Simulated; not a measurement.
# Os/BeO/Ir: conductance against the thickness of the layer, part 3 of 5

How fast does the current through Os/BeO/Ir fall with each added layer? The lower electrode is Os hcp(0001), the upper one Ir fcc(111); the barrier is BeO wurtzite(0001) (whole bilayers). In the first transport cell, after relaxation, the nearest pair of electrode and barrier is Os–O at 2.15 Å, along the normal, at the lower face and Ir–Be at 2.49 Å, along the normal, at the upper one. All share a net of side 2.73 Å, which strains the lower electrode by -0.7 %, the upper one by -0.2 % and the barrier by +0.7 %, against typed lattice constants near PBE's. The first steps treat the bulk electrodes alone.

PBE DFT, plane waves, PAW files (the session's first sound run).

So far. Step 4 (Relaxing the interfaces): The largest force component on a free atom ends at 0.013 eV/Å. The work functions of the outer faces are 5.27 and 5.49 eV.

## Step 5: T(E) of the junction

This step: PBE DFT, plane waves, PAW files; ballistic transmission by layer matching between semi-infinite leads.

System of this step: Os/BeO/Ir. The cell holds 27 atoms: 11 Os, 4 O, 4 Be and 8 Ir. Cell: a = 2.730 Å, b = 2.730 Å, c = 63.154 Å, α = 90.0°, β = 90.0°, γ = 120.0°. Regions: left electrode, 11 atoms (11 Os); barrier, 8 atoms (4 O and 4 Be); right electrode, 8 atoms (8 Ir). Vacuum lies along c.

The relaxed core is set between ideal electrode layers (this cell holds 8 atomic planes between the electrodes; where that differs from the relaxed slab, whole periods were copied in or cut out without a new relaxation), which the solver continues as semi-infinite leads. A wide energy window on a coarse mesh (18×18) shows where the Fermi level lies against the barrier's bands; the projected density of states shows how far the metals' states reach in.

input.yaml reads:

```yaml
crystal:
  lattice:
    - [2.73, 0.0, 0.0]
    - [-1.365, 2.3642493523, 0.0]
    - [0.0, 0.0, 63.153908122]
  atoms:
    - { symbol: Os, position: [0.0, 0.0, 0.1108403297] }
    - { symbol: Os, position: [0.33333333, 0.66666667, 0.1454351045] }
    - { symbol: Os, position: [0.0, 0.0, 0.1800298793] }
    - { symbol: Os, position: [0.33333333, 0.66666667, 0.2146246541] }
    - { symbol: Os, position: [0.0, 0.0, 0.2492194289] }
    - { symbol: Os, position: [0.33333333, 0.66666667, 0.2838142037] }
    - { symbol: Os, position: [0.0, 0.0, 0.3184089785] }
    - { symbol: Os, position: [0.33333333, 0.66666667, 0.3530037533] }
    - { symbol: Os, position: [0.0, 0.0, 0.3875985281] }
    - { symbol: Os, position: [0.33333333, 0.66666667, 0.4221933029] }
    - { symbol: Os, position: [0.0, 0.0, 0.4553963095] }
    - { symbol: O, position: [0.0, 0.0, 0.4894597798] }
    - { symbol: Be, position: [0.33333333, 0.66666667, 0.4972516755] }
    - { symbol: O, position: [0.33333333, 0.66666667, 0.5237789419] }
    - { symbol: Be, position: [0.0, 0.0, 0.53218811] }
    - { symbol: O, position: [0.0, 0.0, 0.5585684472] }
    - { symbol: Be, position: [0.33333333, 0.66666667, 0.5669682325] }
    - { symbol: O, position: [0.33333333, 0.66666667, 0.5934171411] }
    - { symbol: Be, position: [0.0, 0.0, 0.6018215932] }
    - { symbol: Ir, position: [0.0, 0.0, 0.6412534039] }
    - { symbol: Ir, position: [0.33333333, 0.66666667, 0.67643374] }
    - { symbol: Ir, position: [0.66666667, 0.33333333, 0.7118880618] }
    - { symbol: Ir, position: [0.0, 0.0, 0.7473423835] }
    - { symbol: Ir, position: [0.33333333, 0.66666667, 0.7827967052] }
    - { symbol: Ir, position: [0.66666667, 0.33333333, 0.8182510269] }
    - { symbol: Ir, position: [0.0, 0.0, 0.8537053486] }
    - { symbol: Ir, position: [0.33333333, 0.66666667, 0.8891596703] }
kpoints:
  mp_grid: { grid: [12, 12, 1] }
scf:
  occupations: { method: fermi_dirac, width: 0.1 }
  max_iter: 150
hamiltonian:
  xc: pbe
output:
  transmission:
    kmesh: [18, 18]
    e_range: [-3, 3]
    de: 0.1
    leads: [[4, 6], [23, 24]]
  dos: { projected: true, e_range: [-6, 5], de: 0.05 }
  write_potential: true
  write_density: true
  volumetric_format: npy
  elf: true
```

Command:

```bash
> dft run input.yaml --threads 4 --pin off --max-ram 10240MiB --backend cpu --events-out ev --progress --plain --runs-dir out
```

Numbers of over 12 decimals in the logs are rounded to 6 here.

Log:

```text
[...]
Crystal: 27 atoms, lattice volume = 407.621 Å³
Basis set: ecut = 420 eV, 8029 PW (Γ)
Bands: 207, of which v1, the nominal top of the filled ones, is band 172 counted from 1 (171 counted from 0)
Symmetry: 6 space group operations
[...]
k-points: 19 of 144 (time reversal used)
[...]
SCF iter   1: F=—  HF=-223363.927361 eV  |F-HF|=—  |Δ(HF+E_count)|=         —  Δρ=4.28e-2  dr2=2.24e3  ethr=1.77e-3  ⟨swp⟩=7.1  Hψ=16436  notcnv=0  defer=50
[...]
SCF iter  11: F=-223361.273736 eV  HF=-223361.273736 eV  |F-HF|=2.26e-8  |Δ(HF+E_count)|=   3.87e-9  Δρ=1.20e-6  dr2=2.80e-8  ethr=2.91e-11  ⟨swp⟩=11.2  Hψ=11528  notcnv=0
SCF 1 converged in 11 iterations: F = -223361.273736 eV  dr2 = 2.80e-8
[...]
transmission: 234 of 2331 steps passed
transmission: 467 of 2331 steps passed
[...]
transmission: 2331 of 2331 steps passed
WARN: The output density's exchange-correlation potential varies sharply where the density is thin. Do not read a vacuum level from v_tot or v_xc, or from such a field of the output density. On a cell that repeats whose density bears no net charge and no dipole along the vacuum's axis use v_es (v_loc + v_h of the components); under efield.dipole_correction with no amplitude use v_es + v_field, which holds any externa [...]
SCF converged after 11 iterations
Free energy (F): -223361.273736 eV
[...]
Internal energy: -223360.773757 eV  (E = F + TS)
E sigma→0 (E₀):  -223361.023746 eV
Entropy (-TS):   -0.499978 eV (-18.518 meV/atom)
Fermi energy:    17.066300 eV
[...]
--- Band table (eV; the first three rows and the last of 19) ---
  k-point 0: bands = [... 168 lower, 15.8763, 15.8846, 15.8846, 16.0028, 16.0028, 16.0480, 16.0480, 16.2568, ... 31 higher]
  k-point 1: bands = [... 168 lower, 15.5853, 15.7079, 15.7889, 15.8284, 15.8633, 15.9351, 15.9479, 16.0123, ... 31 higher]
  k-point 2: bands = [... 168 lower, 15.3297, 15.4166, 15.6391, 15.6720, 15.6932, 15.7048, 15.7387, 15.9791, ... 31 higher]
  k-point 18: bands = [... 168 lower, 17.3365, 17.4070, 17.4654, 17.6082, 17.6228, 17.6616, 17.9481, 18.1779, ... 31 higher]
--- Transmission ---
  basis      : 55 plane waves across, 63 finite elements along
  points     : 37, standing for a mesh of 18 x 18
  energies   : 61 from -3.000000 to 3.000000 eV about the Fermi level, 0.100000 eV apart; the leads are filled to 0.000000 eV, and channels, transmission and decay are at 0.000000 eV
  crystal 0  : Os2, at the sites [4, 6], period 4.3696 Å, over 21.85 Å; its Hamiltonian steps by up to 46.0 meV: too much for a lead, lay more layers or, if its atoms are ordered, name the step of that order
    offset         : up to 0.0000 Å between an atom of the period and one for which it stands
    channels       : 1.151235e0 a spin
    conductance    : none, the energies end too early or step too widely for 300 K: set another output.transmission.e_range or a lower de, or, where they end at an eighth of basis.ecutwfc, a higher one
    slowest decay  : 0.0275 /Å at (0.2222, 0.1111)
  crystal 1  : Ir1, at the sites [23, 24], period 2.2391 Å, over 15.67 Å; its Hamiltonian steps by up to 5.7 meV
[...]
channels       : 1.524691e0 a spin
[...]
slowest decay  : 0.0486 /Å at (0.3889, 0.2222)
  junction   : crystal 0 to crystal 1, 17.53 to 47.62 Å
    transmission   : 3.293321e-5 a spin
[...]
```

The job ended after 5.7 min (4 threads of Intel Xeon at 2.50GHz (Skylake/Cascade Lake), shared host; peak memory 2.9 GiB).

The column dr2 measures how far the density is from self-consistency, as an energy; F and HF (Harris–Foulkes) agree once it is small.

Numbers from this step:

| Quantity | Value |
| --- | --- |
| free energy | -223361.2737 eV |
| Fermi energy | 17.07 eV |
| level to which the leads are filled | 0 eV from the Fermi level |
| transmission at the Fermi level (a spin, zone mean) | 3.29e-5 |
| channels of the lower lead | 1.151 |
| channels of the upper lead | 1.525 |
| potential step in the lower lead | 46 meV |
| potential step in the upper lead | 5.7 meV |

One spin. The transmission, zone mean by energy, zero at the Fermi level:

energy (eV), log10 transmission, zone mean and a bar from the least value:
```
    -3.00       -2.7 #########################
    -2.80       -2.2 ##############################
    -2.70       -2.6 #########################
    -2.50       -2.8 #######################
    -2.40       -2.8 #######################
    -2.20       -2.6 ##########################
    -2.10       -2.5 ###########################
    -2.00       -2.8 #######################
    -1.90       -2.6 #########################
    -1.70       -3.4 ################
    -1.50       -3.4 ################
    -1.40       -3.6 ##############
    -1.20       -4.0 #########
    -1.10       -4.0 ##########
    -0.90       -4.1 ########
    -0.70       -4.5 ###
    -0.60       -4.6 ###
    -0.40       -4.2 #######
    -0.20       -4.5 ####
    -0.10       -4.5 ###
     0.00       -4.5 ####
     0.10       -4.8 
     0.20       -4.5 ####
     0.40       -4.4 #####
     0.60       -4.6 ###
     0.70       -4.8 #
     0.90       -4.8 #
     1.10       -4.6 ###
     1.20       -4.5 ####
     1.40       -4.3 ######
     1.50       -4.2 #######
     1.70       -4.2 #######
     1.90       -4.1 ########
     2.00       -4.1 ########
     2.20       -4.1 #########
     2.40       -4.1 #########
     2.50       -4.0 #########
     2.70       -4.4 #####
     2.80       -4.4 #####
     3.00       -4.1 #########
```

One spin. Table of open channels, zone mean by energy, zero at the Fermi level:

```tsv
energy (eV)	lower lead	upper lead
-3.00	1.38	1.70
-2.80	1.48	1.59
-2.60	1.49	1.55
-2.40	1.68	1.48
-2.20	1.60	1.57
-2.00	1.63	1.62
-1.80	1.49	1.75
-1.60	1.41	1.79
-1.30	1.40	1.73
-1.10	1.28	1.48
-0.90	1.40	1.46
-0.70	1.36	1.46
-0.50	1.30	1.62
-0.30	1.23	1.47
-0.10	1.21	1.38
0.00	1.15	1.52
0.10	1.19	1.69
0.30	1.13	1.75
0.50	1.11	1.90
0.70	1.26	1.95
0.90	1.30	1.70
1.10	1.65	1.14
1.30	1.87	1.08
1.60	2.13	0.731
1.80	2.03	0.815
2.00	1.99	0.722
2.20	1.72	0.741
2.40	1.70	0.741
2.60	0.889	0.815
2.80	0.630	0.833
3.00	0.833	0.833
```

Transmission over k1 and k2. At 0.0000 eV from the Fermi level; zeros and values more than six decades under the largest are shown at that floor.

log10 of the mean of each cell; the least values stand at a floor. Values, 12 rows by 16 columns:
```
-4.3 -4.0 -4.3 -5.9 -8.8 -8.8 -5.8 -4.2 -4.1 -4.0 -3.8 -5.9 -6.6 -6.4 -6.0 -3.7
-5.1 -4.5 -6.0 -6.5 -8.8 -5.7 -6.2 -6.3 -5.4 -4.5 -5.4 -6.0 -6.5 -6.9 -6.9 -6.0
-6.8 -8.8 -8.8 -4.9 -4.7 -4.9 -4.9 -4.8 -4.7 -5.2 -8.8 -7.3 -7.1 -6.6 -6.7 -6.7
-6.1 -8.8 -6.0 -5.0 -5.0 -5.5 -5.0 -5.0 -5.3 -5.1 -5.1 -5.8 -7.5 -6.1 -6.0 -5.9
-4.6 -4.5 -6.4 -5.1 -5.0 -4.9 -4.7 -4.7 -4.7 -4.8 -5.1 -5.0 -5.5 -5.8 -4.5 -3.7
-3.0 -4.1 -6.4 -4.9 -4.8 -5.1 -4.7 -5.1 -5.5 -4.8 -4.8 -5.1 -4.8 -5.2 -4.6 -4.1
-4.3 -3.9 -4.3 -5.9 -5.1 -5.0 -5.0 -4.7 -4.9 -4.8 -4.7 -5.0 -4.9 -5.2 -6.0 -4.2
-4.8 -4.1 -5.4 -6.0 -8.8 -5.3 -5.0 -5.2 -4.9 -4.7 -4.8 -5.3 -5.0 -5.1 -6.2 -6.1
-6.7 -6.4 -6.7 -6.5 -7.1 -7.7 -8.8 -4.9 -4.9 -5.1 -5.2 -5.1 -4.7 -5.1 -8.8 -8.8
-6.1 -6.4 -6.8 -7.0 -6.5 -6.1 -5.8 -5.9 -5.0 -5.2 -5.2 -5.1 -5.1 -5.5 -6.0 -5.7
-4.5 -4.1 -6.3 -6.6 -6.7 -5.9 -4.1 -4.0 -4.4 -4.5 -6.2 -8.8 -8.8 -5.9 -4.5 -4.0
-3.0 -4.0 -5.3 -6.2 -6.6 -6.0 -4.1 -4.2 -3.0 -4.3 -5.2 -6.3 -6.9 -5.9 -4.5 -4.2
```
Columns: k1 (b1) from -0.5 to 0.444; rows upwards: k2 (b2) from -0.5 to 0.444.

Open channels of the lower lead over k1 and k2. At 0.0000 eV from the Fermi level.

Ten even steps from '0' (0.00) to '9' (3.00):
```
393300033933333333
333300003333333333
333300300333333333
300096666900033333
300066666660003333
300366666666300333
330066666666600333
333066666666660333
993396666666669339
333306666666666033
333300666666666003
333300366666666300
333330006666666000
333333000966669000
333333333300300333
333333333330000333
333333333933000339
933333333933333333
```
Columns: k1 (b1) from -0.5 to 0.444; rows upwards: k2 (b2) from -0.5 to 0.444.

Open channels of the upper lead over k1 and k2. At 0.0000 eV from the Fermi level.

Ten even steps from '0' (0.00) to '9' (3.00):
```
663633363663333333
333963369333303303
369663336696333033
336666666666333333
333366666663333303
333366666666333333
366366666666636633
639666666666666936
663666666666666636
663966666666666693
333663666666666366
333333366666666333
330333336666666333
333333366666666663
333033369663336696
330330333396336933
633333336636333636
663333336663333336
```
Columns: k1 (b1) from -0.5 to 0.444; rows upwards: k2 (b2) from -0.5 to 0.444.

Projected DOS an atom over height of the atomic layer and energy from the Fermi level. Layers: Os Os Os Os Os Os Os Os Os Os Os O Be O Be O Be O Be Ir Ir Ir Ir Ir Ir Ir Ir; projections on atoms miss part of the total, and the computed bands can run out at the top of the range; a column is the mean of 2 neighbouring layers, the last of those left over.

Values in states/eV, 22 rows by 14 columns, each cell a mean:
```
0.18 0.18 0.19 0.19 0.17 0.10 0.01 0.00 0.01 0.10 0.13 0.16 0.15 0.13
0.22 0.22 0.22 0.23 0.20 0.13 0.01 0.00 0.01 0.18 0.17 0.18 0.19 0.16
0.23 0.24 0.23 0.23 0.23 0.13 0.01 0.00 0.01 0.15 0.20 0.20 0.21 0.18
0.30 0.28 0.28 0.28 0.26 0.17 0.00 0.00 0.01 0.15 0.22 0.20 0.21 0.21
0.42 0.43 0.47 0.48 0.42 0.29 0.00 0.00 0.01 0.15 0.26 0.25 0.24 0.23
0.97 1.37 1.32 1.31 1.30 0.70 0.00 0.00 0.01 0.13 0.20 0.20 0.20 0.24
1.27 1.33 1.35 1.37 1.42 0.63 0.00 0.00 0.01 0.22 0.28 0.27 0.26 0.40
1.12 0.98 0.89 0.89 0.98 0.49 0.00 0.00 0.00 0.31 0.75 0.75 0.72 0.65
0.93 0.67 0.76 0.72 0.73 0.46 0.00 0.00 0.01 0.52 1.48 1.50 1.56 1.25
0.91 0.57 0.57 0.57 0.54 0.37 0.00 0.00 0.01 0.55 1.01 1.00 1.07 1.40
0.89 0.63 0.59 0.65 0.51 0.41 0.00 0.00 0.01 0.59 0.92 0.87 0.94 1.37
0.84 0.66 0.65 0.62 0.54 0.40 0.00 0.00 0.02 0.81 1.10 1.01 1.00 1.49
1.01 0.74 0.76 0.74 0.67 0.50 0.00 0.00 0.03 0.68 0.98 0.96 0.94 1.38
1.12 1.01 1.04 1.02 0.98 0.66 0.01 0.01 0.04 0.70 1.09 1.17 1.07 1.42
1.74 1.39 1.42 1.45 1.32 1.05 0.01 0.01 0.04 0.70 0.87 0.92 0.88 1.47
1.43 1.29 1.29 1.25 1.31 0.86 0.02 0.01 0.05 1.06 1.02 0.90 1.02 2.06
1.17 1.42 1.37 1.40 1.41 0.60 0.17 0.16 0.13 0.90 1.63 1.70 1.63 1.70
0.81 0.92 0.94 0.96 1.02 0.62 0.56 0.49 0.41 0.66 1.49 1.59 1.49 1.28
1.00 0.95 0.96 0.92 0.98 0.93 1.03 1.03 0.69 0.46 1.16 1.21 1.19 0.92
1.10 1.20 1.11 1.13 1.12 1.15 0.78 0.89 0.82 0.50 1.12 1.13 1.16 0.97
0.78 0.88 1.01 0.99 0.82 1.01 0.56 0.53 0.75 0.47 0.95 1.00 0.93 0.81
0.97 0.80 0.79 0.82 0.86 1.08 0.52 0.47 0.58 0.52 1.06 0.96 1.07 0.89
```
Columns: height of the atomic layer (Å) from 8.09 to 56.1 (not evenly spaced); rows upwards: energy from the Fermi level (eV) from -6 to 5.

Valence density in the ca plane at fractional y = 1.000, with atoms of Os and O and Be and Ir within 0.2 Å of it. It is the smooth field of the valence electrons, not physical close to the nuclei.

Values in e/Å³, 5 rows by 16 columns, each cell a mean:
```
1.4 0.2 0.2 1.4 3.1 0.2 0.2 0.2 1.5 6.5 0.9 0.4 0.3 0.3 0.4 3.3
0.3 0.3 0.4 0.3 0.5 0.2 0.5 0.2 0.4 1.3 0.4 1.0 0.5 0.9 0.7 0.8
0.2 0.4 0.5 0.1 0.2 0.2 0.6 0.2 0.2 0.5 0.4 1.5 0.6 1.2 0.9 0.4
0.6 0.2 0.3 0.5 1.1 0.2 0.4 0.2 0.6 2.7 0.5 0.7 0.4 0.6 0.5 1.4
2.0 0.1 0.2 1.9 4.2 0.2 0.1 0.2 2.0 7.9 1.2 0.3 0.2 0.3 0.3 4.1
```
Columns run along c (16.0 Å, from fractional 0.49 to 0.75 of the cell), rows up along a (2.7 Å). Atoms in or near the plane, at fractional coordinates: Be at (0.53, 0.00), O at (0.56, 0.00), Be at (0.60, 0.00), Ir at (0.64, 0.00), Ir at (0.75, 0.00).

ELF in the ca plane at fractional y = 1.000, with atoms of Os and O and Be and Ir within 0.2 Å of it. It is the smooth field of the valence electrons, not physical close to the nuclei.

Ten even steps from '0' (0.00) to '9' (0.85), each cell a mean:
```
33343476763433343576752886871011006986872011
33334367643433344467632589961135413799961135
34333334334334334334431257631368731257631368
45433444443235433334441011111578840011111478
35433333333234433333431134411478841134411478
33334346533333334456531479841256622589851246
33343477753433343577742788971022104898972012
43343574663343442564753874772000007973882000
```
Columns run along c (16.0 Å, from fractional 0.35 to 0.60 of the cell), rows up along a (2.7 Å). Atoms in or near the plane, at fractional coordinates: Os at (0.39, 0.00), Os at (0.46, 0.00), O at (0.49, 0.00), Be at (0.53, 0.00), O at (0.56, 0.00).

Electrostatic potential energy in the ca plane at fractional y = 1.000, with atoms of Os and O and Be and Ir within 0.2 Å of it. With pseudopotentials it is smooth inside the atoms' cores, unlike the true potential.

Ten even steps from '0' (-40 eV) to '9' (18 eV), each cell a mean:
```
99998410037999998300038731499985237731499996
88899732258988898632369976799998678976799998
75689976789875689876789999999999999999999999
54579999999854579999999999889999999999889999
65579988899865579988899999899999999999899999
87789853479987789743579988899998889998899999
99998510148999998410148843599996447853599997
99998400027999997300038720389984126620389985
```
Columns run along c (16.0 Å, from fractional 0.35 to 0.60 of the cell; values clipped at the 3rd and 97th percentile), rows up along a (2.7 Å). Atoms in or near the plane, at fractional coordinates: Os at (0.39, 0.00), Os at (0.46, 0.00), O at (0.49, 0.00), Be at (0.53, 0.00), O at (0.56, 0.00).

At the Fermi level the transmission is 3.3e-5, as a zone mean for one spin on this coarse mesh. At the Fermi level the layers of this cell's barrier hold from 1.9e-4 to 0.040 states an eV and atom. In the worse lead the potential repeats within 46 meV, which the program flags as too much for a lead, so G carries that doubt.

[end of part 3 of 5]

[Logs are printed without paths, hosts, clocks, repeated set-up lines and the standing remarks that a program may print on its own settings, such as how far it seeks lower states.]

[Hosts, paths, dates, database ids (printed as entryN), source tags and the programs' standing remarks are cut or masked in the printed files.]
